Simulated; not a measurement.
# GeCl2 (model cell, started as CdI2 type): following an unstable mode, part 2 of 2

Aim: this structure of GeCl2 (model cell, started as CdI2 type) is to be tested for unstable modes, and one is followed downhill.

DFT PBEsol, scalar-relativistic, plane waves, PAW.

So far, highest frequency on the path or at a solved wavevector (cm⁻¹): step 2 (response at finite wavevector) 259. Also lowest frequency on the path (cm⁻¹): step 2 -88.9.

The structure was built from a prototype and need not be the compound's stable phase.

## (4) The mode frozen in, largest atomic shift 0.08 Å

The atoms are moved along the unstable eigenvector, the largest shift by 0.08 Å, with the cell fixed.

Input file input.yaml:

```yaml
crystal:
  lattice:
    - [-3.8520090793, 0.0, 0.0]
    - [0.0, 0.0, -6.293730571]
    - [-1.9260045396, -10.0078131548, 0.0]
  atoms:
    - { symbol: Ge, position: [0.649466956, 1.0, 0.6666666667] }
    - { symbol: Ge, position: [0.333333225, 1.0, 0.3333333333] }
    - { symbol: Ge, position: [0.0171991951, 1.0, 1.0] }
    - { symbol: Cl, position: [0.7755226636, 0.7668500786, 0.4444444444] }
    - { symbol: Cl, position: [0.4259310938, 0.7668500786, 0.1111111111] }
    - { symbol: Cl, position: [0.1318794941, 0.7668500786, 0.7777777778] }
    - { symbol: Cl, position: [0.2407354278, 0.2331499214, 0.5555555556] }
    - { symbol: Cl, position: [0.8911442506, 0.2331499214, 0.2222222222] }
    - { symbol: Cl, position: [0.5347876599, 0.2331499214, 0.8888888889] }
kpoints:
  mp_grid: { grid: [6, 4, 6] }
hamiltonian:
  xc: pbesol
scf:
  occupations: { method: gaussian, width: 0.02 }
output:
  forces: true
  stress: true
  eigenvalues: true
```

Command:

```
$ dft run input.yaml --threads 4 --pin off --max-ram 7168MiB --backend cpu --events-out ev --progress --plain --runs-dir out
```

Numbers of over 12 decimals in the logs are rounded to 6 here.

Log:

```text
[...]
k-point 0: bands = [... 38 lower, 1.1230, 1.7133, 2.3869, 2.3950, 5.2840, 6.0706, 6.1240, 6.7277, ... 4 higher]
  k-point 1: bands = [... 38 lower, 1.1179, 1.8876, 2.2700, 2.4993, 5.3918, 6.0297, 6.1512, 6.6561, ... 4 higher]
  k-point 2: bands = [... 38 lower, 1.1065, 2.1819, 2.1924, 2.5303, 5.6589, 5.9844, 6.1729, 6.5206, ... 4 higher]
  k-point 75: bands = [... 38 lower, 0.8999, 2.0500, 2.4853, 2.5499, 6.2997, 6.6343, 6.8166, 7.2410, ... 4 higher]
[key lines of the parts left out:]
SCF converged after 7 iterations
Free energy (F): -19132.109183 eV
Fermi energy:    3.963300 eV
P = ⅓ Tr σ = 0.1639 GPa (1.639 kbar)
```

The job ended after 13 s (4 threads of Arm Neoverse V1, shared host; peak memory 1 GiB).

This step gave:

- pressure: 0.1639 GPa
- gap on the k-mesh: 2.369 eV
- energy from the undistorted cell: -0.218 meV/atom

The energy, extrapolated to zero smearing, is -0.22 meV/atom against the undistorted cell.

The run ends at a pressure of 0.16 GPa, with forces up to 0.033 eV/Å.

## (5) Energy along the mode, all amplitudes (two of the runs are shown above)

An imaginary frequency means negative curvature, so the energy should fall and then rise again as anharmonic terms take over.

Numbers from this step:

```yaml
depth_at_the_lowest_point_sampled: 0.218 meV/atom
largest_atomic_shift_at_that_point: 0.08 Å
```

Table of energy from the parent by largest atomic shift:

```tsv
largest atomic shift (Å)	energy from the parent (meV/atom)
0.0000	0
0.0400	-0.093
0.0800	-0.218
0.1400	0.603
0.2200	7.98
```

Displacement at unit largest shift by atom:

```tsv
atom	x (Å)	y (Å)	z (Å)	size
Ge1	0.83	0.00	0.00	0.83
Ge2	0.00	0.00	0.00	0.00
Ge3	-0.83	0.00	0.00	0.83
Cl4	0.11	0.00	0.00	0.11
Cl5	0.89	0.00	0.00	0.89
Cl6	-1.00	0.00	0.00	1.00
Cl7	-0.89	0.00	0.00	0.89
Cl8	-0.11	0.00	0.00	0.11
Cl9	1.00	0.00	0.00	1.00
```

The lowest of the steps tried is at 0.08 Å, 0.218 meV/atom below the parent; the bottom of the well need not coincide with a step.

## (6) Relaxation from the frozen mode

Starting from the lowest point found, all atoms and the cell are let go, so that strain and other modes of the same symmetry can join in.

Changes to input.yaml since step 4:

```diff
@@ -20,3 +20,3 @@
 scf:
-  occupations: { method: gaussian, width: 0.02 }
+  occupations: { method: fixed }
 output:
@@ -25 +25,6 @@
   eigenvalues: true
+relax:
+  adjacent_minimum: "off"
+  f_tol: 0.002
+  max_steps: 120
+  cell: { stress_tol: 0.03 }
```

Log:

```text
[...]
Crystal: 9 atoms, lattice volume = 242.624 Å³
Basis set: ecut = 420 eV, 4723 PW (Γ), exchange–correlation on 54×90×144 points (8 copies of the dense FFT grid, shifted against one another)
Bands: 51, of which v1, the nominal top of the filled ones, is band 42 counted from 1 (41 counted from 0)
Symmetry: 2 space group operations
[...]
k-points: 76 of 144
[...]
SCF iter   1: F=—  HF=-19132.121551 eV  |F-HF|=—  |Δ(HF+E_count)|=         —  Δρ=3.56e-3  dr2=5.24e-2  ethr=1.77e-3  ⟨swp⟩=5.0  Hψ=13553  notcnv=0  defer=476
[...]
SCF iter   7: F=-19132.109183 eV  HF=-19132.109183 eV  |F-HF|=6.60e-8  |Δ(HF+E_count)|=   1.43e-6  Δρ=2.58e-6  dr2=2.98e-8  ethr=1.19e-10  ⟨swp⟩=10.7  Hψ=17556  notcnv=0
SCF 1 converged in 7 iterations: F = -19132.109183 eV  dr2 = 2.98e-8
[...]
relax step   1: F+E_penalty+E_count = -19132.10918310 eV  Δ(F+E_penalty+E_count) = +0.000e0 eV  max|allowed force component| = 3.218e-2 eV/Å  Δτ_max = 0.0000 Å  P = +0.164 GPa  Ω = 242.624 Å³  (7 SCF iters, dr2 threshold 1.00e-7 eV, accepted)
Crystal: 9 atoms, lattice volume = 243.798 Å³
Basis set: ecut = 420 eV, 4769 PW (Γ), exchange–correlation on 54×90×144 points (8 copies of the dense FFT grid, shifted against one another)
[...]
iter 1 solved again at ethr=1.21e-6 eV; its pass at ethr=3.10e-3 eV (dr2=1.01e-3 eV) is discarded
[...]
SCF iter   6: F=-19132.110294 eV  HF=-19132.110294 eV  |F-HF|=2.64e-8  |Δ(HF+E_count)|=   2.74e-7  Δρ=2.11e-6  dr2=1.83e-8  ethr=2.28e-10  ⟨swp⟩=4.0  Hψ=12159  notcnv=0
SCF 2 converged in 6 iterations: F = -19132.110294 eV  dr2 = 1.83e-8
relax step   2: F+E_penalty+E_count = -19132.11029437 eV  Δ(F+E_penalty+E_count) = -1.111e-3 eV  max|allowed force component| = 1.633e-2 eV/Å  Δτ_max = 0.0091 Å  P = -0.045 GPa  Ω = 243.798 Å³  energy of the carried Pulay correction = -5.845e-5 eV  (6 SCF iters, dr2 threshold 1.92e-7 eV, accepted)
Crystal: 9 atoms, lattice volume = 244.063 Å³
Basis set: ecut = 420 eV, 4787 PW (Γ), exchange–correlation on 54×90×144 points (8 copies of the dense FFT grid, shifted against one another)
[...]
SCF iter   6: F=-19132.110548 eV  HF=-19132.110548 eV  |F-HF|=6.59e-9  |Δ(HF+E_count)|=   1.60e-8  Δρ=1.27e-6  dr2=5.47e-9  ethr=1.99e-11  ⟨swp⟩=8.1  Hψ=15916  notcnv=0
SCF 3 converged in 6 iterations: F = -19132.110548 eV  dr2 = 5.47e-9
relax step   3: F+E_penalty+E_count = -19132.11054768 eV  Δ(F+E_penalty+E_count) = -2.533e-4 eV  max|allowed force component| = 1.822e-2 eV/Å  Δτ_max = 0.0081 Å  P = -0.022 GPa  Ω = 244.063 Å³  energy of the carried Pulay correction = -7.162e-5 eV  (6 SCF iters, dr2 threshold 1.67e-8 eV, accepted)
[... from here on, the SCF cycles and remarks between the steps are left out ...]
relax step   4: F+E_penalty+E_count = -19132.11141767 eV  Δ(F+E_penalty+E_count) = -8.700e-4 eV  max|allowed force component| = 2.102e-2 eV/Å  Δτ_max = 0.0197 Å  P = -0.008 GPa  Ω = 244.331 Å³  energy of the carried Pulay correction = -8.492e-5 eV  (7 SCF iters, dr2 threshold 2.08e-8 eV, accepted)
relax step   5: F+E_penalty+E_count = -19132.11463922 eV  Δ(F+E_penalty+E_count) = -3.222e-3 eV  max|allowed force component| = 1.082e-1 eV/Å  Δτ_max = 0.1953 Å  P = +0.197 GPa  Ω = 246.781 Å³  energy of the carried Pulay correction = -2.058e-4 eV  (9 SCF iters, dr2 threshold 2.76e-8 eV, accepted)
relax step   6: F+E_penalty+E_count = -19132.11557119 eV  Δ(F+E_penalty+E_count) = -9.320e-4 eV  max|allowed force component| = 9.159e-2 eV/Å  Δτ_max = 0.0865 Å  P = -0.028 GPa  Ω = 249.828 Å³  energy of the carried Pulay correction = -3.544e-4 eV  (6 SCF iters, dr2 threshold 9.00e-7 eV, accepted)
relax step   7: F+E_penalty+E_count = -19132.10281499 eV  Δ(F+E_penalty+E_count) = +1.276e-2 eV  max|allowed force component| = 3.079e-1 eV/Å  Δτ_max = 0.0786 Å  P = -0.112 GPa  Ω = 254.373 Å³  energy of the carried Pulay correction = -5.728e-4 eV  (7 SCF iters, dr2 threshold 5.24e-7 eV, rejected (line search))
relax step   8: F+E_penalty+E_count = -19132.12236363 eV  Δ(F+E_penalty+E_count) = -6.792e-3 eV  max|allowed force component| = 1.714e-2 eV/Å  Δτ_max = 0.0310 Å  P = -0.010 GPa  Ω = 250.007 Å³  energy of the carried Pulay correction = -3.631e-4 eV  (12 SCF iters, accepted)
relax step   9: F+E_penalty+E_count = -19132.12279824 eV  Δ(F+E_penalty+E_count) = -4.346e-4 eV  max|allowed force component| = 1.318e-2 eV/Å  Δτ_max = 0.0286 Å  P = +0.019 GPa  Ω = 250.696 Å³  energy of the carried Pulay correction = -3.965e-4 eV  (7 SCF iters, dr2 threshold 1.84e-8 eV, accepted)
relax step  10: F+E_penalty+E_count = -19132.12291176 eV  Δ(F+E_penalty+E_count) = -1.135e-4 eV  max|allowed force component| = 1.097e-2 eV/Å  Δτ_max = 0.0123 Å  P = +0.006 GPa  Ω = 251.050 Å³  energy of the carried Pulay correction = -4.135e-4 eV  (6 SCF iters, dr2 threshold 1.09e-8 eV, accepted)
relax step  11: F+E_penalty+E_count = -19132.12301347 eV  Δ(F+E_penalty+E_count) = -1.017e-4 eV  max|allowed force component| = 5.170e-3 eV/Å  Δτ_max = 0.0193 Å  P = -0.013 GPa  Ω = 251.544 Å³  energy of the carried Pulay correction = -4.373e-4 eV  (7 SCF iters, dr2 threshold 7.52e-9 eV, accepted)
relax step  12: F+E_penalty+E_count = -19132.12302998 eV  Δ(F+E_penalty+E_count) = -1.651e-5 eV  max|allowed force component| = 1.306e-2 eV/Å  Δτ_max = 0.0212 Å  P = -0.004 GPa  Ω = 251.975 Å³  energy of the carried Pulay correction = -4.580e-4 eV  (7 SCF iters, dr2 threshold 3.21e-9 eV, accepted)
relax step  13: F+E_penalty+E_count = -19132.12307078 eV  Δ(F+E_penalty+E_count) = -4.080e-5 eV  max|allowed force component| = 3.456e-3 eV/Å  Δτ_max = 0.0034 Å  P = +0.001 GPa  Ω = 252.018 Å³  energy of the carried Pulay correction = -4.601e-4 eV  (6 SCF iters, dr2 threshold 1.07e-8 eV, accepted)
relax step  14: F+E_penalty+E_count = -19132.12308298 eV  Δ(F+E_penalty+E_count) = -1.220e-5 eV  max|allowed force component| = 8.449e-3 eV/Å  Δτ_max = 0.0049 Å  P = -0.018 GPa  Ω = 251.846 Å³  energy of the carried Pulay correction = -4.519e-4 eV  (7 SCF iters, dr2 threshold 7.47e-10 eV, accepted)
relax step  15: F+E_penalty+E_count = -19132.12311893 eV  Δ(F+E_penalty+E_count) = -3.595e-5 eV  max|allowed force component| = 2.658e-3 eV/Å  Δτ_max = 0.0034 Å  P = +0.019 GPa  Ω = 251.879 Å³  energy of the carried Pulay correction = -4.534e-4 eV  (6 SCF iters, dr2 threshold 4.46e-9 eV, accepted)
relax step  16: F+E_penalty+E_count = -19132.12313320 eV  Δ(F+E_penalty+E_count) = -1.427e-5 eV  max|allowed force component| = 2.437e-3 eV/Å  Δτ_max = 0.0039 Å  P = +0.014 GPa  Ω = 251.676 Å³  energy of the carried Pulay correction = -4.437e-4 eV  (7 SCF iters, dr2 threshold 4.42e-10 eV, accepted)
relax step  17: F+E_penalty+E_count = -19132.12313668 eV  Δ(F+E_penalty+E_count) = -3.475e-6 eV  max|allowed force component| = 1.574e-3 eV/Å  Δτ_max = 0.0031 Å  P = +0.001 GPa  Ω = 251.895 Å³  energy of the carried Pulay correction = -4.542e-4 eV  (7 SCF iters, dr2 threshold 3.71e-10 eV, accepted)
[...]
SCF iter   8: F=-19132.123717 eV  HF=-19132.123717 eV  |F-HF|=2.91e-11  |Δ(HF+E_count)|=  7.20e-10  Δρ=7.37e-8  dr2=2.21e-11  ethr=1.00e-12  ⟨swp⟩=11.7  Hψ=18073  notcnv=0
SCF 18 converged in 8 iterations: F = -19132.123717 eV  dr2 = 2.21e-11
relax step  18: F+E_penalty+E_count = -19132.12371683 eV  Δ(F+E_penalty+E_count) = -5.801e-4 eV  max|allowed force component| = 1.693e-3 eV/Å  Δτ_max = 0.0000 Å  P = +0.003 GPa  Ω = 251.895 Å³  stress off target by 5.89e-3 GPa  SCF on the basis re-selected at this cell (its energy is not comparable with the rows above)  (8 SCF iters)
basis re-selected at this cell: Δ(F+E_penalty+E_count) = -5.801e-4 eV, ΔP = +0.003 GPa vs the last step (what re-selecting the basis moved, of the pressure what is left beyond the Pulay correction that the steps carried, after the strain that the cell walked since its last selection, with what the two solves' SCF thresholds leave and, on support functions, any second-order correction that the steps lacked; it is no m [...]
SCF converged after 8 iterations
Free energy (F): -19132.123717 eV
[...]
Internal energy: -19132.123717 eV  (E = F + TS)
E sigma→0 (E₀):  -19132.123717 eV
Fermi energy:    2.367445 eV
[...]
--- Forces (eV/Å), atoms counted from 1 ---
  atom   1  Ge     0.00169323     0.00006934     0.00084099
  atom   2  Ge     0.00000000     0.00000000     0.00000000
  atom   3  Ge    -0.00169323    -0.00006934    -0.00084099
  atom   4  Cl    -0.00034081    -0.00112691     0.00071172
  atom   5  Cl    -0.00012747     0.00040762    -0.00070295
  atom   6  Cl    -0.00079282     0.00057303    -0.00124329
  atom   7  Cl     0.00012747    -0.00040762     0.00070295
  atom   8  Cl     0.00034081     0.00112691    -0.00071172
  atom   9  Cl     0.00079282    -0.00057303     0.00124329
  max |Σ_I F_I| component: 0.00e0 eV/Å
--- Stress (GPa, compression-positive) ---
        0.004172       0.001713       0.000936
        0.001713       0.003930      -0.000036
        0.000936      -0.000036       0.002128
  P = ⅓ Tr σ = 0.0034 GPa (0.034 kbar)
--- Band table (eV; the first three rows and the last of 76) ---
  k-point 0: bands = [... 38 lower, 0.8798, 1.2503, 1.8692, 1.9866, 4.9532, 5.6623, 5.7988, 6.3321, ... 5 higher]
  k-point 1: bands = [... 38 lower, 0.8586, 1.4343, 1.8059, 2.0418, 5.0365, 5.6600, 5.8051, 6.3253, ... 5 higher]
  k-point 2: bands = [... 38 lower, 0.8458, 1.6826, 1.7745, 2.0643, 5.2122, 5.7033, 5.8232, 6.2144, ... 5 higher]
  k-point 75: bands = [... 38 lower, 0.6284, 1.7377, 2.0326, 2.2751, 6.0314, 6.0625, 6.5855, 6.8743, ... 5 higher]
--- Relaxed structure (17 steps of the walk, 16 accepted, 1 SCFs on fresh bases) ---
  F+E_penalty+E_count = -19132.12371683 eV   max|allowed force component| = 1.693e-3 eV/Å   (the final SCF, on the basis selected at the relaxed cell)
  cell:  # Å, volume = 251.8955 Å³
    - [-3.956226, 0.064692, -0.056570]
    - [-0.092429, -0.026078, -6.368781]
    - [-1.810037, -9.969972, -0.069752]
  atoms:
    - { symbol: Ge, position: [0.644337, 1.015159, 0.665480] }
    - { symbol: Ge, position: [0.333333, 1.000000, 0.333333] }
    - { symbol: Ge, position: [0.022329, 0.984841, 1.001187] }
    - { symbol: Cl, position: [0.788897, 0.784903, 0.453861] }
    - { symbol: Cl, position: [0.395666, 0.757694, 0.121975] }
    - { symbol: Cl, position: [0.206394, 0.772642, 0.756591] }
    - { symbol: Cl, position: [0.271001, 0.242306, 0.544691] }
    - { symbol: Cl, position: [0.877770, 0.215097, 0.212806] }
    - { symbol: Cl, position: [0.460272, 0.227358, 0.910075] }
```

Wall time 4.8 min (4 threads); peak memory 1.1 GiB; 19 min of CPU time.

The steps of the relaxation:

```tsv
step	energy less that of the first step (eV)	largest force component (eV/Å)	pressure (GPa)	volume (Å³)
1	0.0000	0.0322	0.16	242.62
2	-0.0011	0.0163	-0.04	243.80
3	-0.0014	0.0182	-0.02	244.06
4	-0.0022	0.0210	-0.01	244.33
5	-0.0055	0.1082	0.20	246.78
6	-0.0064	0.0916	-0.03	249.83
7	0.0064	0.3079	-0.11	254.37
8	-0.0132	0.0171	-0.01	250.01
9	-0.0136	0.0132	0.02	250.70
10	-0.0137	0.0110	0.01	251.05
11	-0.0138	0.0052	-0.01	251.54
12	-0.0138	0.0131	0.00	251.97
13	-0.0139	0.0035	0.00	252.02
14	-0.0139	0.0084	-0.02	251.85
15	-0.0139	0.0027	0.02	251.88
16	-0.0140	0.0024	0.01	251.68
17	-0.0140	0.0016	0.00	251.90
18*	-0.0145	0.0017	0.00	251.90
```

Relaxation steps marked * repeat the geometry before them on a plane-wave basis chosen anew for their cell, so energy and pressure can jump there. Relaxation step 7 was tried and not accepted.

The run keeps the 2 symmetry operations that it works with, so distortions that break them were not tested.

```tsv
cell as run	before	after	change
a (Å)	3.852	3.957	+2.7 %
b (Å)	6.294	6.370	+1.2 %
c (Å)	10.191	10.133	-0.6 %
α (°)	90.00	89.23	-0.9 %
β (°)	79.11	80.64	+1.9 %
γ (°)	90.00	88.35	-1.8 %
volume (Å³/atom)	26.96	27.99	+3.8 %
```

The atoms that moved most (Å, as changes of fractional coordinates times the final cell):

```tsv
atom	dx	dy	dz	length
Cl9	0.257	-0.216	0.040	0.338
Cl6	-0.257	0.216	-0.040	0.338
Cl8	0.072	0.093	0.116	0.166
Cl4	-0.072	-0.093	-0.116	0.166
Cl7	-0.101	0.110	-0.059	0.161
Cl5	0.101	-0.110	0.059	0.161
Ge3	-0.021	-0.011	0.096	0.099
Ge1	0.021	0.011	-0.096	0.099
```

Final coordinates:

```cif
data_structure
_symmetry_space_group_name_H-M 'P 1'
_symmetry_Int_Tables_number 1
_cell_length_a 3.9572
_cell_length_b 6.3695
_cell_length_c 10.1332
_cell_angle_alpha 89.226
_cell_angle_beta 80.642
_cell_angle_gamma 88.353
_cell_volume 251.90
loop_
_atom_site_label
_atom_site_type_symbol
_atom_site_fract_x
_atom_site_fract_y
_atom_site_fract_z
_atom_site_occupancy
Ge1 Ge 0.64434 0.01516 0.66548 1
Ge2 Ge 0.33333 0.00000 0.33333 1
Ge3 Ge 0.02233 0.98484 0.00119 1
Cl4 Cl 0.78890 0.78490 0.45386 1
Cl5 Cl 0.39567 0.75769 0.12198 1
Cl6 Cl 0.20639 0.77264 0.75659 1
Cl7 Cl 0.27100 0.24231 0.54469 1
Cl8 Cl 0.87777 0.21510 0.21281 1
Cl9 Cl 0.46027 0.22736 0.91008 1
```

Numbers from this step:

```yaml
pressure: 0.003410 GPa
gap_on_the_k_mesh: 2.475 eV
volume_per_atom: 27.99 Å³
```

The distorted start has space group P-1; the relaxation ends in P-1.

## (7) The phases reached

The phases reached along the modes that were followed are set side by side.

Energies are those of the first relaxation, on the mesh of the frozen mode; space group, volume and gap are those of the last relaxation. Phases, by row:

```tsv
mode frozen in	space group	energy from parent (meV/atom)	volume (Å³/atom)	gap on mesh (eV)	lowest zone-centre optical mode (cm⁻¹)	largest shift (Å)
parent	P-3m1	0	26.96	2.352	–	–
q = (0.333, 0.333, 0), 80i cm⁻¹	P-3	-17.33	27.96	2.676	–	0.424
q = (0, 0.333, 0), 38i cm⁻¹	P-1	-1.83	27.99	2.475	–	0.405
```

## (8) Outcome

```json
{
 "unstable mode of the parent": "q = (0, 0.333, 0), 38i cm⁻¹",
 "depth at the lowest point sampled": "0.218 meV/atom",
 "largest atomic shift at that point": "0.08 Å",
 "space group reached (within 0.01 Å)": "P-1",
 "energy gained over the parent (first relaxation, on the mesh of the frozen mode)": "1.83 meV/atom",
 "volume per atom, phase reached": "28.0 Å³",
 "gap on the k-mesh, phase reached": "2.48 eV"
}
```

**Reading.** Along this mode the structure falls into P-1, 1.83 meV/atom below the parent. At the parent's cell the well is 0.218 meV/atom deep on the steps tried, with its lowest point at a shift of 0.08 Å. Relaxing atoms and cell changes the gain by +1.61 meV/atom against the lowest step (energies at zero smearing). Most of the total comes from this relaxation. The modes of the phase reached were not computed on this path. How so shallow a well moves with the k mesh was not tested. Of the 2 patterns followed to their end from this parent, this one ends 15.5 meV/atom above the lowest, P-3. Each path keeps the symmetry of its pattern, so a lower phase may lie along a pattern not tried. The program warns that the interpolation holds no quadrupole term, so branches close to Γ can be off in this crystal. The starting cell was built on a prototype and not taken from a measurement, so the phase need not exist.

[Logs are printed without paths, hosts, clocks, repeated set-up lines and the standing remarks that a program may print on its own settings, such as how far it seeks lower states.]

[Hosts, paths, dates, database ids (printed as entryN), source tags and the programs' standing remarks are cut or masked in the printed files.]
